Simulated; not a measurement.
# From PBEsol to G0W0: BeS (honeycomb bilayer), part 2 of 2

Aim: the quasiparticle gap of BeS (honeycomb bilayer), starting from PBEsol.

PBEsol, then G0W0 on it, plane waves, PAW. Known limits of the many-body steps: finite bands, screening cutoff and k mesh; no spin-orbit coupling in G0W0.

So far. Step 2 (Bands along the symmetry lines): Over mesh and path the gap is 3.496 eV, from k = (0.333, 0.333, 0.000) to k = (0.500, 0.000, 0.000). The least direct gap found is 3.625 eV, at k = (0.333, 0.333, 0.000). The program's warnings for this run: xc potential rough in thin density. Step 3 (The quasiparticle correction): Over all 7 irreducible mesh points the G0W0 gap is 5.607 eV, from k = (0.333, 0.333, 0.000) to k = (0.000, -0.500, 0.000). The PBEsol gap of this run on the mesh is 3.496 eV.

## 4. Spin-orbit coupling in PBEsol

This run has two-component orbitals with spin-orbit coupling.

This step: DFT, PBEsol with spin-orbit coupling, plane waves, PAW.

The input, input.yaml:

```yaml
crystal:
  lattice:
    - [3.4279533215, 0.0, 0.0]
    - [-1.7139766608, 2.9686946594, 0.0]
    - [0.0, 0.0, 29.6]
  atoms:
    - { symbol: Be, position: [0.3333333333, 0.6666666667, 0.4498590518] }
    - { symbol: S, position: [0.6666666667, 0.3333333333, 0.4460647777] }
    - { symbol: Be, position: [0.6666666667, 0.3333333333, 0.5462707596] }
    - { symbol: S, position: [0.0, 0.0, 0.5539352223] }
  periodic: [true, true, false]
kpoints:
  mp_grid: { grid: [6, 6, 1] }
  band_path:
    path: [[0.0, 0.0, 0.0], [0.5, 0.0, 0.0], [0.3333333333, 0.3333333333, 0.0]]
    npoints: 1
hamiltonian:
  xc: pbesol
scf:
  occupations: { method: fixed }
  n_extra_bands: 10
magnetization:
  noncollinear: true
  spin_orbit: true
output:
  eigenvalues: true
```

Started as:

```bash
> dft run input.yaml --threads 4 --pin off --max-ram 17510MiB --backend cpu --events-out ev --progress --plain --runs-dir out
```

Numbers of over 12 decimals in the logs are rounded to 6 here.

Output:

```text
[...]
non-collinear run that drives no moment, with spin-orbit: no starting moment large enough to seed its density (crystal.atoms[].spin), no starting occupations that ask for one, no magnetisation constraint and no magnetic field, so the semilocal B_xc is pinned to zero
Crystal: 4 atoms, lattice volume = 301.226 Å³
Basis set: ecut = 420 eV, 5847 PW (Γ)
Bands: 26, of which v1, the nominal top of the filled ones, is band 16 counted from 1 (15 counted from 0)
Symmetry: 6 space group operations + 6 with time reversal
[...]
k-points: 7 of 36 (time reversal used)
Projection manifold: j_resolved (fully-relativistic pseudo-atomic orbitals)
[...]
SCF iter   1: F=—  HF=-1954.389361 eV  |F-HF|=—  |Δ(HF+E_count)|=         —  Δρ=2.23e-2  dr2=1.84e0  dr2_m=0.00e0 (ungated)  ethr=3.10e-3  |M|=0.00e0 ∫|m|=0.00e0 μB  |m|>n=0.0e0 m-floor=0.0e0 τ_xc=0.0e0  β_m=0.30  ⟨swp⟩=9.6  Hψ=1275  notcnv=0  defer=42
[...]
SCF iter   9: F=-1953.793411 eV  HF=-1953.793411 eV  |F-HF|=2.70e-8  |Δ(HF+E_count)|=   3.72e-7  Δρ=3.32e-6  dr2=4.12e-8  dr2_m=0.00e0 (ungated)  ethr=6.25e-10  |M|=0.00e0 ∫|m|=0.00e0 μB  |m|>n=0.0e0 m-floor=0.0e0 τ_xc=0.0e0  ⟨swp⟩=29.3  Hψ=2010  notcnv=0
SCF 1 converged in 9 iterations: F = -1953.793411 eV  dr2 = 4.12e-8
[...]
SCF converged after 9 iterations
Magnetization: |M| = 0.0000 μB,  M = (+0.0000, +0.0000, +0.0000) μB
Absolute magnetization: 0.0000 μB (∫|m|)
  site 0: m = (+0.0000, +0.0000, +0.0000) μB, |m| = 0.0000 μB  (R = 0.82 Å)
  site 1: m = (+0.0000, +0.0000, +0.0000) μB, |m| = 0.0000 μB  (R = 0.82 Å)
  site 2: m = (+0.0000, +0.0000, +0.0000) μB, |m| = 0.0000 μB  (R = 0.82 Å)
  site 3: m = (+0.0000, +0.0000, +0.0000) μB, |m| = 0.0000 μB  (R = 0.82 Å)
Free energy (F): -1953.793411 eV
[...]
Internal energy: -1953.793411 eV  (E = F + TS)
E sigma→0 (E₀):  -1953.793411 eV
Fermi energy:    -6.459592 eV
[...]
--- Band table (eV; the first three rows and the last of 7) ---
  k-point 0: bands = [... 12 lower, -6.7926, -6.7926, -6.7364, -6.7364, -1.6431 (-1.6432°), -1.6431 (-1.6432°), -0.6194 (-0.6195°?), -0.6194 (-0.6195°?), ... 6 higher]
  k-point 1: bands = [... 12 lower, -7.3257, -7.3111, -7.2150, -7.2116, -1.3156 (-1.3156°), -1.3145 (-1.3145°), -0.8718 (-0.8720°), -0.8712 (-0.8715°), ... 6 higher]
  k-point 2: bands = [... 12 lower, -7.9169, -7.9165, -6.7785, -6.7765, -2.0350, -2.0330, -1.6254, -1.6248, ... 6 higher]
  k-point 6: bands = [... 12 lower, -7.3669, -7.3644, -6.4604, -6.4596, -2.8354, -2.8340, -1.5482, -1.5479, ... 6 higher]
  ° read free of the cell's end (the report's vacuum.weakly_bound_levels)
[...]
```

It took 7.6 s on 4 threads of Arm Neoverse V1, shared host; peak memory 0.97 GiB.

This step gave:

* gap: 3.496 eV
* valence top at: K
* conduction bottom at: M
* least direct gap: 3.624 eV
* cell height: 29.60 Å
* thickness between outer atoms: 3.193 Å
* ionisation potential (top face): 6.969 eV
* electron affinity (top face): 3.473 eV

Over mesh and listed points the gap is 3.496 eV, from k = (0.333, 0.333, 0.000) to k = (0.500, 0.000, 0.000). The least direct gap found is 3.624 eV, at k = (0.333, 0.333, 0.000). PBEsol+SOC against PBEsol: 3.496 − 3.496 = +0.000 eV, with the same mesh, set of files (read in its fully relativistic form for the spin-orbit run) and cutoff, and both edges at the same k points. The spin-orbit run sees mesh and listed points alone, so its gap is an upper bound: the coupling can move an edge off these points, the more so as this crystal has no centre of inversion, and the change over the zone, its sign included where it is small, is not known.

## 5. Side by side

Each gap is the least one over the points named; times are wall times on shared hosts, not benchmarks. A G0W0 time includes the run's own self-consistent start. Runs with listed points see these and the mesh alone, so an edge that moves elsewhere is missed. Rows marked * are further runs, not shown as steps, whose inputs differ from the G0W0 step on the same start in the columns given; solver thresholds can differ too. Symmetry makes (0.500, 0.000, 0.000) and (0.000, -0.500, 0.000) one point.

```tsv
level	mesh	files, cutoff	bands summed, screening	points	gap (eV)	valence top	conduction bottom	least direct gap (eV)	time
PBEsol	6×6×1	soft_2 PAW, 420 eV	-	mesh and path	3.496	(0.333, 0.333, 0.000)	(0.500, 0.000, 0.000)	3.625	2.6 s
PBEsol+SOC	6×6×1	soft_2 PAW, 420 eV	-	mesh and listed points	3.496	(0.333, 0.333, 0.000)	(0.500, 0.000, 0.000)	3.624	7.6 s
G0W0@PBEsol*	6×6×1	soft_2 PAW, 420 eV	187, 41 eV	all 7 irreducible mesh points	5.520	(0.333, 0.333, 0.000)	(0.000, -0.500, 0.000)	5.661	31 s
G0W0@PBEsol	6×6×1	soft_2 PAW, 420 eV	452, 75 eV	all 7 irreducible mesh points	5.607	(0.333, 0.333, 0.000)	(0.000, -0.500, 0.000)	5.755	2.8 min
```

## 6. What came out

```json
{"PBEsol gap over mesh and path": "3.496 eV, from k = (0.333, 0.333, 0.000) to k = (0.500, 0.000, 0.000)", "G0W0@PBEsol gap over all 7 irreducible mesh points": "5.607 eV, from k = (0.333, 0.333, 0.000) to k = (0.000, -0.500, 0.000)", "PBEsol+SOC gap over mesh and listed points": "3.496 eV", "GW settings": "6×6×1 mesh, 444 empty bands, screening to 75 eV", "known limits": "finite bands, screening cutoff and k mesh; no spin-orbit coupling in G0W0"}
```

**Reading.** Over all 7 irreducible mesh points the G0W0 gap is 5.607 eV, from k = (0.333, 0.333, 0.000) to k = (0.000, -0.500, 0.000). The PBEsol gap of this run on the mesh is 3.496 eV. The two states that bound the G0W0 gap lie that far apart at the start, so the correction of the gap is 5.607 − 3.496 = +2.111 eV. The valence state moves by −7.640 − (−6.460) = −1.180 eV and the conduction state by −2.033 − (−2.964) = +0.931 eV, on the run's own scale; with 187 bands the edge states move by −0.937 and +1.086 eV, so the split between the edges depends on the bands and cutoff. Both edges that PBEsol shows over mesh and path lie at k points where levels were corrected. Levels at other points were not corrected, so a lower G0W0 gap elsewhere in the zone is not ruled out. From 187 bands and 41 eV to 452 bands and 75 eV the gap moves by 5.607 − 5.520 = +0.087 eV; bands and screening cutoff rise together, so their parts are not told apart. Two runs can't test a law of convergence, so the limit is not known. PBEsol+SOC against PBEsol: 3.496 − 3.496 = +0.000 eV, with the same mesh, set of files (read in its fully relativistic form for the spin-orbit run) and cutoff, and both edges at the same k points. The spin-orbit run sees mesh and listed points alone, so its gap is an upper bound: the coupling can move an edge off these points, the more so as this crystal has no centre of inversion, and the change over the zone, its sign included where it is small, is not known. What spin-orbit coupling does to the G0W0 levels was not computed, so no sum with the G0W0 gap is formed. The G0W0 runs are scalar-relativistic. No pair of G0W0 runs that differ in the mesh alone is shown (6×6×1 is a supercell whose nearest images lie 21 Å apart), so the error from the mesh is not known here. G0W0 is shown with one set of atomic data (soft_2 PAW), so the error from the files is not known here.

[Paths, hosts, dates, memory and timing lines, banners, echoed tables and standing remarks are left out of the program output.]

[Logs are printed without paths, hosts, clocks, repeated set-up lines and the standing remarks that a program may print on its own settings, such as how far it seeks lower states.]

[Runs of the session that timed out or met a known fault of the program may be left out.]

[Cells called generated may have been cut or substituted from an entry of the Crystallography Open Database or the Materials Project.]

[Hosts, paths, dates, database ids (printed as entryN), source tags and the programs' standing remarks are cut or masked in the printed files.]
